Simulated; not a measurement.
# Offsets and T(E) for ZnSe/CdS, part 2 of 3

Aim: the band alignment of ZnSe/CdS and what a thin layer of the second crystal passes. The lead is ZnSe zinc blende(111) and the layer set into it CdS zinc blende(111), on a common net of side 4.2 Å (+3.5 % and +0.0 % against typed lattice constants near PBE's). Layer spacings come from each crystal relaxed along the normal on that net, and the joins take bond lengths estimated from both crystals. The first steps treat the bulk crystals alone. PBEsol has lattice constants of its own, so the true strain differs.

PBEsol DFT, plane waves, PAW files (the session's first sound run).

So far. Step 5 (Band edges, strain 0.0348, crystal ZnSe zinc …): The searched edges give 0.741 eV, against 0.754 eV on the mesh. Step 6 (T(E) of the stack, stack ZnSe 10 / CdS 2, barrier …): At the listed wavevectors the lead's channels close after -0.32 eV and open again at +0.48 eV (grid energies). At +0.68 eV, 0.2 eV over the upper of these grid energies, the mean transmission is 0.96, and at -0.52 eV it is 0.91. In the worse lead the potential repeats within 21 meV, which the program lets pass.

## (7) Transmission through the layer, stack ZnSe 10 / CdS 4, barrier thickness 6.75 Å

System of this step: ZnSe (10) / CdS (4). The cell holds 14 atoms: 5 Se, 5 Zn, 2 S and 2 Cd. Its edges and angles: a = 4.200 Å, b = 4.200 Å, c = 22.462 Å, α = 95.4°, β = 84.6°, γ = 120.0°. Regions: 0: ZnSe, 10 atoms (5 Se and 5 Zn); 1: CdS, 4 atoms (2 S and 2 Cd). The structure's axis is c.

A thicker layer on the same net, with the same lead.

input.yaml

```yaml
crystal:
  lattice:
    - [4.2, 0.0, 0.0]
    - [-2.1, 3.6373066959, 0.0]
    - [2.1, -1.2124355653, 22.3310949901]
  atoms:
    - { symbol: Se, position: [0.0, 0.0, 0.0] }
    - { symbol: Zn, position: [0.3228559535, 0.6771440465, 0.0314321395] }
    - { symbol: Se, position: [0.28638898, 0.71361102, 0.1408330601] }
    - { symbol: Zn, position: [0.6092449335, 0.3907550665, 0.1722651996] }
    - { symbol: Se, position: [0.5727779599, 0.4272220401, 0.2816661203] }
    - { symbol: Zn, position: [-0.1043660866, 0.1043660866, 0.3130982598] }
    - { symbol: Se, position: [-0.1408330601, 0.1408330601, 0.4224991804] }
    - { symbol: Zn, position: [0.1820228934, 0.8179771066, 0.4539313199] }
    - { symbol: Se, position: [0.1455559198, 0.8544440802, 0.5633322406] }
    - { symbol: Zn, position: [0.4684118733, 0.5315881267, 0.59476438] }
    - { symbol: S, position: [0.4340492324, 0.5659507676, 0.6978523029] }
    - { symbol: Cd, position: [-0.2441419676, 0.2441419676, 0.7324259027] }
    - { symbol: S, position: [-0.2819232175, 0.2819232175, 0.8457696526] }
    - { symbol: Cd, position: [0.0398855826, 0.9601144174, 0.8803432523] }
kpoints:
  mp_grid: { grid: [8, 8, 1] }
scf:
  occupations: { method: fermi_dirac, width: 0.02585 }
  max_iter: 120
hamiltonian:
  xc: pbesol
output:
  eigenvalues: true
  transmission:
    leads: [[4, 6]]
    kpoints: [[0.0, 0.0], [-0.0417, 0.0208]]
    e_range: [-1.87, 2.33]
    de: 0.05
  write_potential: true
  write_density: true
  volumetric_format: npy
  elf: true
```

Command:

```sh
> dft run input.yaml --threads 4 --pin off --max-ram 10240MiB --backend cpu --events-out ev --progress --plain --runs-dir out
```

Wall time 35 s (4 threads of Arm Neoverse V2, shared host); peak memory 1.5 GiB.

Numbers from this step:

* free energy: -61672.2501 eV
* Fermi energy: 6.660 eV
* potential step in the lower lead: 37.8 meV

One spin. The transmission, mean over the listed wavevectors by energy, zero at the Fermi level:

```csv
energy (eV),"transmission, mean over the listed wavevectors"
-1.820,0.897
-1.620,0.880
-1.420,1.49
-1.220,2.80
-1.020,1.96
-0.820,1.39
-0.620,0.984
-0.420,0.675
-0.220,0
-0.020,0
0.180,0
0.380,0
0.580,0.424
0.780,0.929
0.980,0.986
1.130,0.992
1.180,0.992
1.380,0.985
1.580,0.983
1.780,0.497
1.980,0
2.180,0
```

ELF in the ca plane at fractional y = 0.000, with atoms of Se and Cd within 0.2 Å of it. It is the smooth field of the valence electrons, not physical close to the nuclei.

Values, 6 rows by 16 columns, each cell a mean:
```
0.64 0.46 0.02 0.03 0.01 0.08 0.13 0.09 0.55 0.75 0.68 0.12 0.35 0.40 0.07 0.09
0.66 0.25 0.15 0.28 0.08 0.07 0.15 0.13 0.55 0.72 0.72 0.11 0.06 0.09 0.05 0.15
0.21 0.16 0.48 0.68 0.27 0.08 0.21 0.16 0.35 0.71 0.52 0.13 0.34 0.27 0.05 0.15
0.27 0.17 0.55 0.77 0.36 0.13 0.32 0.13 0.08 0.22 0.18 0.36 0.71 0.68 0.13 0.07
0.71 0.25 0.28 0.57 0.24 0.10 0.26 0.13 0.08 0.19 0.16 0.44 0.72 0.76 0.24 0.02
0.56 0.45 0.04 0.13 0.06 0.06 0.17 0.17 0.36 0.60 0.30 0.32 0.71 0.73 0.19 0.03
```
Columns run along c (16.0 Å, from fractional 0.00 to 0.71 of the cell), rows up along a (4.2 Å).

Valence density in the ca plane at fractional y = 0.000, with atoms of Se and Cd within 0.2 Å of it. It is the smooth field of the valence electrons, not physical close to the nuclei.

Ten steps, logarithmic in the rise over the least value, from '0' (0 e/Å³) to '9' (33 e/Å³), each cell a mean:
```
86310000000000000135421122321100000000000000
43210000000000000246521124542100000000000000
11100000000000000134421124542100000000000001
01000000000000000011110112332100000000000001
00000001111000000000000011221000000000000001
00000001121100000000000000111100001110000000
00000001121100000000000000112110112221000000
11000000111000000000000000123211124432000000
22100000000000000000000000122211124542100000
64210000000000000000000000111110123332100000
97310000000000000012100011111000011211000000
```
Columns run along c (16.0 Å, from fractional 0.00 to 0.71 of the cell), rows up along a (4.2 Å).

Electrostatic potential energy in the ca plane at fractional y = 0.000, with atoms of Se and Cd within 0.2 Å of it. With pseudopotentials it is smooth inside the atoms' cores, unlike the true potential.

Ten even steps from '0' (-15 eV) to '9' (11 eV), each cell a mean:
```
52279999999999998300037851026899998889999999
11489999999999998200007720203899999999999998
56899999999999998500017720202799999999999987
88899999999999999852368851015899999999999987
88889998878999999988889987567899999999999987
88889998667899999999999998877789988889999998
98889998667899999999999998731378862247999999
88899998878899999999999998600058720105899999
24799999999999999999999998620158711203899999
31489999999999999888899998864578840004899999
63179999999999998732378987677889985457999999
```
Columns run along c (16.0 Å, from fractional 0.00 to 0.71 of the cell; values clipped at the 3rd and 97th percentile), rows up along a (4.2 Å).

At the listed wavevectors the lead's channels close after -0.27 eV and open again at +0.53 eV (grid energies). At +0.73 eV, 0.2 eV over the upper of these grid energies, the mean transmission is 0.88, and at -0.47 eV it is 0.72. In the worse lead the potential repeats within 38 meV, which the program flags as too much for a lead, so a field runs through the lead, as a polar stacking gives, or the lead is short.

## (8) Transmission through the layer, stack ZnSe 10 / CdS 6, barrier thickness 10.05 Å

System of this step: ZnSe (10) / CdS (6). The cell holds 16 atoms: 5 Se, 5 Zn, 3 S and 3 Cd. Cell: a = 4.200 Å, b = 4.200 Å, c = 25.749 Å, α = 85.3°, β = 94.7°, γ = 120.0°. Regions: 0: ZnSe, 10 atoms (5 Se and 5 Zn); 1: CdS, 6 atoms (3 S and 3 Cd). The structure's axis is c.

input.yaml

```yaml
crystal:
  lattice:
    - [4.2, 0.0, 0.0]
    - [-2.1, 3.6373066959, 0.0]
    - [-2.1, 1.2124355653, 25.6342513759]
  atoms:
    - { symbol: Se, position: [0.0, 0.0, 0.0] }
    - { symbol: Zn, position: [0.3424606279, 0.6575393721, 0.0273818838] }
    - { symbol: Se, position: [0.3742285715, 0.6257714285, 0.1226857144] }
    - { symbol: Zn, position: [0.7166891994, 0.2833108006, 0.1500675982] }
    - { symbol: Se, position: [0.7484571429, 0.2515428571, 0.2453714288] }
    - { symbol: Zn, position: [0.0909177709, -0.0909177709, 0.2727533126] }
    - { symbol: Se, position: [0.1226857144, -0.1226857144, 0.3680571433] }
    - { symbol: Zn, position: [0.4651463424, 0.5348536576, 0.3954390271] }
    - { symbol: Se, position: [0.4969142859, 0.5030857141, 0.4907428577] }
    - { symbol: Zn, position: [0.8393749138, 0.1606250862, 0.5181247415] }
    - { symbol: S, position: [0.8693096831, 0.1306903169, 0.6079290492] }
    - { symbol: Cd, position: [0.2126825312, -0.2126825312, 0.6380475937] }
    - { symbol: S, position: [0.2455953973, -0.2455953973, 0.7367861918] }
    - { symbol: Cd, position: [0.5889682454, 0.4110317546, 0.7669047363] }
    - { symbol: S, position: [0.6218811115, 0.3781188885, 0.8656433345] }
    - { symbol: Cd, position: [0.9652539596, 0.0347460404, 0.8957618789] }
kpoints:
  mp_grid: { grid: [8, 8, 1] }
scf:
  occupations: { method: fermi_dirac, width: 0.02585 }
  max_iter: 120
hamiltonian:
  xc: pbesol
output:
  eigenvalues: true
  transmission:
    leads: [[4, 6]]
    kpoints: [[0.0, 0.0], [-0.0417, 0.0208]]
    e_range: [-1.87, 2.33]
    de: 0.05
  write_potential: true
  write_density: true
  volumetric_format: npy
```

Elapsed: 45 s, on 4 threads; peak memory 1.8 GiB; 2.9 min of CPU time.

At the listed wavevectors the lead's channels close after -0.27 eV and open again at +0.53 eV (grid energies). At +0.73 eV, 0.2 eV over the upper of these grid energies, the mean transmission is 0.75, and at -0.47 eV it is 0.55. In the worse lead the potential repeats within 50 meV, which the program flags as too much for a lead, so a field runs through the lead, as a polar stacking gives, or the lead is short.

## (9) T(E) of the stack, stack ZnSe 10 / CdS 10, barrier thickness 16.66 Å

System of this step: ZnSe (10) / CdS (10). The cell holds 20 atoms: 5 Se, 5 Zn, 5 S and 5 Cd. Cell: a = 4.200 Å, b = 4.200 Å, c = 32.332 Å, α = 93.7°, β = 86.3°, γ = 120.0°. Regions: 0: ZnSe, 10 atoms (5 Se and 5 Zn); 1: CdS, 10 atoms (5 S and 5 Cd). The structure's axis is c.

input.yaml

```yaml
crystal:
  lattice:
    - [4.2, 0.0, 0.0]
    - [-2.1, 3.6373066959, 0.0]
    - [2.1, -1.2124355653, 32.2405641475]
  atoms:
    - { symbol: Se, position: [0.0, 0.0, 0.0] }
    - { symbol: Zn, position: [0.326076284, 0.673923716, 0.021771148] }
    - { symbol: Se, position: [0.30081781, 0.69918219, 0.0975465699] }
    - { symbol: Zn, position: [0.626894094, 0.373105906, 0.1193177179] }
    - { symbol: Se, position: [0.6016356201, 0.3983643799, 0.1950931398] }
    - { symbol: Zn, position: [-0.0722880959, 0.0722880959, 0.2168642877] }
    - { symbol: Se, position: [-0.0975465699, 0.0975465699, 0.2926397097] }
    - { symbol: Zn, position: [0.2285297141, 0.7714702859, 0.3144108576] }
    - { symbol: Se, position: [0.2032712402, 0.7967287598, 0.3901862795] }
    - { symbol: Zn, position: [0.5293475242, 0.4706524758, 0.4119574275] }
    - { symbol: S, position: [0.5055465945, 0.4944534055, 0.4833602165] }
    - { symbol: Cd, position: [-0.1691024215, 0.1691024215, 0.5073072646] }
    - { symbol: S, position: [-0.1952712155, 0.1952712155, 0.5858136466] }
    - { symbol: Cd, position: [0.1300797684, 0.8699202316, 0.6097606947] }
    - { symbol: S, position: [0.1039109744, 0.8960890256, 0.6882670767] }
    - { symbol: Cd, position: [0.4292619584, 0.5707380416, 0.7122141248] }
    - { symbol: S, position: [0.4030931644, 0.5969068356, 0.7907205068] }
    - { symbol: Cd, position: [-0.2715558516, 0.2715558516, 0.8146675549] }
    - { symbol: S, position: [-0.2977246457, 0.2977246457, 0.893173937] }
    - { symbol: Cd, position: [0.0276263383, 0.9723736617, 0.917120985] }
kpoints:
  mp_grid: { grid: [8, 8, 1] }
scf:
  occupations: { method: fermi_dirac, width: 0.02585 }
  max_iter: 120
hamiltonian:
  xc: pbesol
output:
  eigenvalues: true
  dos: { projected: true, e_range: [-5, 7], de: 0.05 }
  transmission:
    leads: [[4, 6]]
    kpoints: [[0.0, 0.0], [-0.0417, 0.0208]]
    e_range: [-1.87, 2.33]
    de: 0.05
  write_potential: true
  write_density: true
  volumetric_format: npy
checkpoint:
  write: b10.run
  compress: false
  write_wavefunctions: false
```

Elapsed: 76 s, on 4 threads; peak memory 2.5 GiB; 4.9 min of CPU time.

One spin. Transmission, mean over the listed wavevectors against energy, zero at the Fermi level:

```
energy (eV)  transmission, mean over the listed wavevectors
     -1.820                                           0.909
     -1.620                                           0.955
     -1.420                                            1.11
     -1.270                                            2.44
     -1.220                                            1.98
     -1.070                                            2.56
     -1.020                                            2.43
     -0.820                                            1.50
     -0.620                                           0.543
     -0.420                                           0.241
     -0.220                                          0.0471
     -0.020                                               0
      0.180                                               0
      0.380                                               0
      0.580                                           0.184
      0.780                                           0.857
      0.980                                           0.993
      1.180                                           0.982
      1.380                                           0.984
      1.580                                           0.991
      1.780                                            0.77
      1.980                                               0
      2.180                                               0
```

At the listed wavevectors the lead's channels close after -0.22 eV and open again at +0.58 eV (grid energies). At +0.78 eV, 0.2 eV over the upper of these grid energies, the mean transmission is 0.86, and at -0.42 eV it is 0.24. In the worse lead the potential repeats within 66 meV, which the program flags as too much for a lead, so a field runs through the lead, as a polar stacking gives, or the lead is short.

## (10) Comparing the runs

Times are for 4 threads of Arm Neoverse V2, shared host. Results by setting:

```
no.  barrier thickness (Å)  potential step in the lower lead (meV)  time  memory (GiB)
  1                   3.44                                    20.8  16 s          0.97
  2                   6.75                                    37.8  35 s           1.5
  3                  10.05                                      50  45 s           1.8
  4                  16.66                                    66.2  76 s           2.5
```

The runs together. Transmission, mean over the listed wavevectors against energy, zero at the Fermi level:

```
energy (eV)   3.44   6.75  10.05   16.66
     -1.820  0.937  0.897  0.967   0.909
     -1.620  0.982  0.880  0.920   0.955
     -1.420   1.77   1.49   1.66    1.11
     -1.270   2.02   2.73   1.84    2.44
     -1.220   2.07   2.80   1.80    1.98
     -1.070   2.16   2.17   2.40    2.56
     -1.020   2.19   1.96   2.60    2.43
     -0.920   2.22   1.65   1.95    1.56
     -0.820   2.16   1.39   1.11    1.50
     -0.620   1.23  0.984  0.829   0.543
     -0.420  0.850  0.675  0.502   0.241
     -0.220      0      0      0  0.0471
     -0.020      0      0      0       0
      0.180      0      0      0       0
      0.380      0      0      0       0
      0.580  0.488  0.424  0.324   0.184
      0.780  0.988  0.929  0.857   0.857
      0.980  0.995  0.986  0.982   0.993
      1.130  0.991  0.992  0.998   0.984
      1.180  0.988  0.992  0.999   0.982
      1.280  0.977  0.989  1.000   0.981
      1.380  0.981  0.985  0.997   0.984
      1.530   1.02  0.982  0.979   0.991
      1.580   1.02  0.983  0.961   0.991
      1.780  0.220  0.497  0.591    0.77
      1.980      0      0      0       0
      2.180      0      0      0       0
```

## (11) Aligning the bands

This step: Band offsets by the line-up of averaged potentials, PBEsol DFT, plane waves, PAW files.

The middles of both crystals in the thickest stack are taken as bulk-like. The averaged potential there ties each bulk run's band edges to one scale.

align.yaml

```yaml
offset:
  left: { bulk: { run: ZnSe.run }, window: [4.408, 9.603], period: 3.145 }
  right: { bulk: { run: CdS.run }, window: [20.31, 25.863], period: 3.3032 }
  interface: { run: b10.run, axis: 3 }
```

Command:

```sh
> dft align-bands align.yaml -- --threads 4 --pin off
```

It took 0.08 s on 4 threads.

Numbers from this step:

```
valence-band offset                            : -0.4250 eV
conduction-band offset                         : -0.2898 eV
line-up of the mean potentials                 : -0.2736 eV
climb of the potential across the left window  : -0.1001 eV
climb of the potential across the right window : 0.1182 eV
```

The valence offset is -0.42 eV. The program warns that the averaged potential varies by up to 0.12 eV inside a window, over its limit of 0.03 eV, so these middles are not quite bulk-like. The climbs have opposite signs, a built-in field, so the offset depends on where the windows lie. By hand: the valence edge lies +1.303 eV from the mean potential in the first crystal and +1.152 eV in the second, and the means differ by -0.274 eV across the join, so the offset is (+1.152) − (+1.303) + (-0.274) = -0.425 eV.

## (12) The alignment as a diagram

This step: Band alignment, PBEsol DFT, plane waves, PAW files.

No new run: the edges on one scale.

Band alignment, in eV, zero at the valence edge of the left side:

|  | conduction bottom | valence top |
| --- | --- | --- |
| ZnSe (PBEsol) | 0.74 | 0.00 |
| CdS (PBEsol) | 0.45 | -0.42 |

## (13) Relaxation

This step: PBEsol DFT, plane waves, PAW files.

The stack is relaxed at a fixed cell, since the spacings at the joins were only estimated. The total length stays as laid. The atoms in the middle of the lead are held.

input.yaml: that of step 9 with these lines changed.

```diff
@@ -29,3 +29,3 @@
 scf:
-  occupations: { method: fermi_dirac, width: 0.02585 }
+  occupations: { method: fixed }
   max_iter: 120
@@ -33,16 +33,7 @@
   xc: pbesol
+relax:
+  f_tol: 0.03
+  max_steps: 40
+  constraints: [{ sites: [2, 3, 4, 5, 6, 7] }]
 output:
-  eigenvalues: true
-  dos: { projected: true, e_range: [-5, 7], de: 0.05 }
-  transmission:
-    leads: [[4, 6]]
-    kpoints: [[0.0, 0.0], [-0.0417, 0.0208]]
-    e_range: [-1.87, 2.33]
-    de: 0.05
-  write_potential: true
-  write_density: true
-  volumetric_format: npy
-checkpoint:
-  write: b10.run
-  compress: false
-  write_wavefunctions: false
+  forces: true
```

Command:

```sh
> dft run input.yaml --threads 4 --pin off --max-ram 10240MiB --backend cpu --events-out ev --progress --plain --runs-dir out
```

It took 99 s on 4 threads; peak memory 2.5 GiB; 6.4 min of CPU time.

The steps of the relaxation:

```csv
step,energy less that of the first step (eV),largest force component (eV/Å)
1,0.0000,0.1595
2,-0.0030,0.1044
3,-0.0042,0.0212
```

The atoms that moved most (Å):

| atom | dx | dy | dz | length |
| --- | --- | --- | --- | --- |
| Cd20 | 0.000 | 0.000 | 0.033 | 0.033 |
| Cd18 | 0.000 | 0.000 | 0.025 | 0.025 |
| Cd16 | 0.000 | 0.000 | 0.025 | 0.025 |
| Cd14 | 0.000 | 0.000 | 0.023 | 0.023 |
| Cd12 | 0.000 | 0.000 | 0.020 | 0.020 |
| S11 | 0.000 | 0.000 | 0.019 | 0.019 |
| S19 | 0.000 | 0.000 | 0.018 | 0.018 |
| S17 | 0.000 | 0.000 | 0.017 | 0.017 |

This step gave:

```
free energy  : -88882.8881 eV
Fermi energy : 6.405 eV
```

The largest force component on a free atom ends at 0.021 eV/Å.

[end of part 2 of 3]

[Logs are printed without paths, hosts, clocks, repeated set-up lines and the standing remarks that a program may print on its own settings, such as how far it seeks lower states.]

[Hosts, paths, dates, database ids (printed as entryN), source tags and the programs' standing remarks are cut or masked in the printed files.]
